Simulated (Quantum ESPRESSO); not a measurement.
# ZrO2, fluorite type, strained in the (001) plane: a series in biaxial strain in the plane, part 3 of 7

Wanted: a table for ZrO2, fluorite type, strained in the (001) plane against biaxial strain in the plane, and what can be fitted to it.

Quantum ESPRESSO 7.5; plane-wave DFT, PBE, GBRV ultrasoft pseudopotentials.

So far. Step 2 (Variable-cell relaxation of the reference):  The last row is no step: it is a fresh SCF in the final cell with a new plane-wave basis, +0 meV from the row before. Step 3 (Variable-cell relaxation, -4 %):  The last row is no step: it is a fresh SCF in the final cell with a new plane-wave basis, -2 meV from the row before.

## (4) Self-consistent run, -4 %

The self-consistent run of this member.

Contents of m0.scf.in:

```
&control
  prefix = 'm0.scf'
  outdir = './out'
  pseudo_dir = './pseudo'
  calculation = 'scf'
  tprnfor = .true.
/
&system
  ibrav = 0
  nat = 6
  ntyp = 2
  ecutwfc = 40
  ecutrho = 200
  occupations = 'fixed'
  nbnd = 28
/
&electrons
  conv_thr = 1e-09
  mixing_beta = 0.6
  electron_maxstep = 120
/
ATOMIC_SPECIES
  Zr  91.2240  zr_pbe_v1.uspp.F.UPF
  O   15.9990  o_pbe_v1.2.uspp.F.UPF
CELL_PARAMETERS angstrom
  3.47232346500000 0.00000000000000 0.00000000000000
  0.00000000000000 3.47232346500000 0.00000000000000
  0.00000000000000 0.00000000000000 5.19932439200000
ATOMIC_POSITIONS crystal
  Zr  0.000000000000 0.000000000000 0.000000000000
  O   0.500000000000 0.000000000000 0.250000000100
  O   0.000000000000 0.500000000000 0.250000000100
  Zr  0.500000000000 0.500000000000 0.500000000000
  O   0.500000000000 0.000000000000 0.749999999900
  O   0.000000000000 0.500000000000 0.749999999900
K_POINTS automatic
  6 6 6 0 0 0
```

On the command line:

```bash
$ OMP_NUM_THREADS=1 mpirun -n 4 pw.x -nk 4 -in m0.scf.in > m0.scf.out
```

The log of the run:

```text
[banner, memory and clock lines left out]
Program PWSCF v.7.5 starts
[citation notice left out]

[...]
Message from routine setup:
[...]
bravais-lattice index     =            0
     lattice parameter (alat)  =       6.5617  a.u.
     unit-cell volume          =     423.0424 (a.u.)^3
     number of atoms/cell      =            6
     number of atomic types    =            2
     number of electrons       =        48.00
     number of Kohn-Sham states=           28
     kinetic-energy cutoff     =      40.0000  Ry
     charge density cutoff     =     200.0000  Ry
     scf convergence threshold =      1.0E-09
     mixing beta               =       0.6000
     number of iterations used =            8  plain     mixing
     Exchange-correlation= SLA  PW   PBE  PBE
                           (   1   4   3   4   0   0   0)

[...]
PseudoPot. # 1 for Zr read from file:
     ./pseudo/zr_pbe_v1.uspp.F.UPF
     Pseudo is Ultrasoft + core correction, Zval = 12.0
     Generated by new atomic code, or converted to UPF format
     Using radial grid of  887 points,  6 beta functions with:
                l(1) =   0
                l(2) =   0
                l(3) =   1
                l(4) =   1
                l(5) =   2
                l(6) =   2
     Q(r) pseudized with  6 coefficients,  rinner =    1.200   1.200   1.200
                                                       1.200   1.200

     PseudoPot. # 2 for O  read from file:
     ./pseudo/o_pbe_v1.2.uspp.F.UPF
     Pseudo is Ultrasoft + core correction, Zval =  6.0
     Generated by new atomic code, or converted to UPF format
     Using radial grid of  737 points,  5 beta functions with:
                l(1) =   0
                l(2) =   0
                l(3) =   1
                l(4) =   1
                l(5) =   2
     Q(r) pseudized with  8 coefficients,  rinner =    0.900   0.900   0.900
                                                       0.900   0.900

     atomic species   valence    mass     pseudopotential
     Zr               12.00    91.22400     Zr( 1.00)
     O                 6.00    15.99900     O ( 1.00)

     16 Sym. Ops., with inversion, found

[...]
number of k points=    40
[...]
Dense  grid:    20229 G-vectors     FFT dimensions: (  30,  30,  45)

     Smooth grid:    14479 G-vectors     FFT dimensions: (  27,  27,  40)

     Check: negative core charge=   -0.000004

     Initial potential from superposition of free atoms

     starting charge      47.9957, renormalised to      48.0000

     negative rho (up, down):  1.256E-01 0.000E+00
     Starting wfcs are   42 randomized atomic wfcs

     per-process dynamical memory:    30.0 Mb

     Self-consistent Calculation

     iteration #  1     ecut=    40.00 Ry     beta= 0.60
     Davidson diagonalization with overlap
     ethr =  1.00E-02,  avg # of iterations =  2.0

     negative rho (up, down):  1.305E-01 0.000E+00

     total energy              =    -327.38845879 Ry
     estimated scf accuracy    <       2.27744662 Ry

     iteration #  2     ecut=    40.00 Ry     beta= 0.60
[...]
negative rho (up, down):  1.319E-01 0.000E+00

[...]
total energy              =    -327.89985744 Ry
     estimated scf accuracy    <       2.29794792 Ry

     iteration #  3     ecut=    40.00 Ry     beta= 0.60
[...]
negative rho (up, down):  1.337E-01 0.000E+00

[...]
total energy              =    -328.36286121 Ry
     estimated scf accuracy    <       0.01450562 Ry

     iteration #  4     ecut=    40.00 Ry     beta= 0.60
[...]
negative rho (up, down):  1.345E-01 0.000E+00

[...]
total energy              =    -328.36887309 Ry
     estimated scf accuracy    <       0.02201509 Ry

     iteration #  5     ecut=    40.00 Ry     beta= 0.60
[...]
negative rho (up, down):  1.357E-01 0.000E+00

[...]
total energy              =    -328.37246285 Ry
     estimated scf accuracy    <       0.00028403 Ry

     iteration #  6     ecut=    40.00 Ry     beta= 0.60
[...]
negative rho (up, down):  1.354E-01 0.000E+00

[...]
total energy              =    -328.37246545 Ry
     estimated scf accuracy    <       0.00237036 Ry

[...]
iteration # 10     ecut=    40.00 Ry     beta= 0.60
[...]
negative rho (up, down):  1.353E-01 0.000E+00

[...]
total energy              =    -328.37278054 Ry
     estimated scf accuracy    <       0.00000018 Ry

     iteration # 11     ecut=    40.00 Ry     beta= 0.60
[...]
negative rho (up, down):  1.353E-01 0.000E+00

[...]
total energy              =    -328.37278057 Ry
     estimated scf accuracy    <          2.3E-09 Ry

     iteration # 12     ecut=    40.00 Ry     beta= 0.60
[...]
negative rho (up, down):  1.353E-01 0.000E+00

[...]
total energy              =    -328.37278056 Ry
     estimated scf accuracy    <          6.1E-09 Ry

     iteration # 13     ecut=    40.00 Ry     beta= 0.60
[...]
negative rho (up, down):  1.353E-01 0.000E+00

[...]
End of self-consistent calculation

          k = 0.0000 0.0000 0.0000 (  1803 PWs)   bands (ev):

   -34.7666 -34.6926 -13.5256 -12.7830 -12.7830 -12.5949 -12.5949 -12.5795
    -5.3112  -3.6528  -2.9980  -2.5145   6.9431   7.5776   7.5776   7.6360
     9.8777   9.8777  11.7314  11.7314  12.0848  12.7147  12.8221  12.8221
    16.2289  16.8800  16.9850  18.1192

          k = 0.0000 0.0000 0.1113 (  1820 PWs)   bands (ev):

   -34.7616 -34.6976 -13.4717 -12.7706 -12.7706 -12.6552 -12.6077 -12.6077
    -5.1591  -3.5889  -3.1645  -2.6071   7.2034   7.6741   7.6741   7.9047
     9.5712   9.5712  11.5059  11.9917  11.9917  12.1975  12.8326  12.8326
    16.5540  16.9503  17.0591  18.0197

[...]
highest occupied, lowest unoccupied level (ev):    13.3531   16.2289

!    total energy              =    -328.37278056 Ry
     estimated scf accuracy    <          4.9E-12 Ry

     The total energy is the sum of the following terms:
     one-electron contribution =     -40.75886645 Ry
     hartree contribution      =      52.75411892 Ry
     xc contribution           =     -65.44821551 Ry
     ewald contribution        =    -274.91981752 Ry

     convergence has been achieved in  13 iterations

     negative rho (up, down):  1.353E-01 0.000E+00

     Forces acting on atoms (cartesian axes, Ry/au):

     atom    1 type  1   force =     0.00000000    0.00000000    0.00000000
     atom    2 type  2   force =     0.00000000    0.00000000   -0.00000427
     atom    3 type  2   force =     0.00000000    0.00000000   -0.00000427
     atom    4 type  1   force =     0.00000000    0.00000000    0.00000000
     atom    5 type  2   force =     0.00000000    0.00000000    0.00000427
     atom    6 type  2   force =     0.00000000    0.00000000    0.00000427

     Total force =     0.000009     Total SCF correction =     0.000001

[...]
```

Run time: 8.6 s. Hardware: 4 MPI ranks of AMD EPYC 9R14 (Zen 4), shared host; peak memory 0.34 GiB; 33 s of CPU time.

Read from the output:

```
free energy                          : -4467.7393 eV
conduction bottom, on the run's zero : 16.23 eV
gap by band count                    : 2.876 eV
```

(Part 3 of 7 ends here.)

[Logs are printed without paths, hosts, clocks, repeated set-up lines and the standing remarks that a program may print on its own settings, such as how far it seeks lower states.]

[Hosts, paths, dates, database ids (printed as entryN), source tags and the programs' standing remarks are cut or masked in the printed files.]

[Maps of the electrostatic potential energy from the unnamed code leave out the sawtooth potential of an applied field or a dipole correction, so their vacuum need not be flat; planar profiles and work functions include it.]
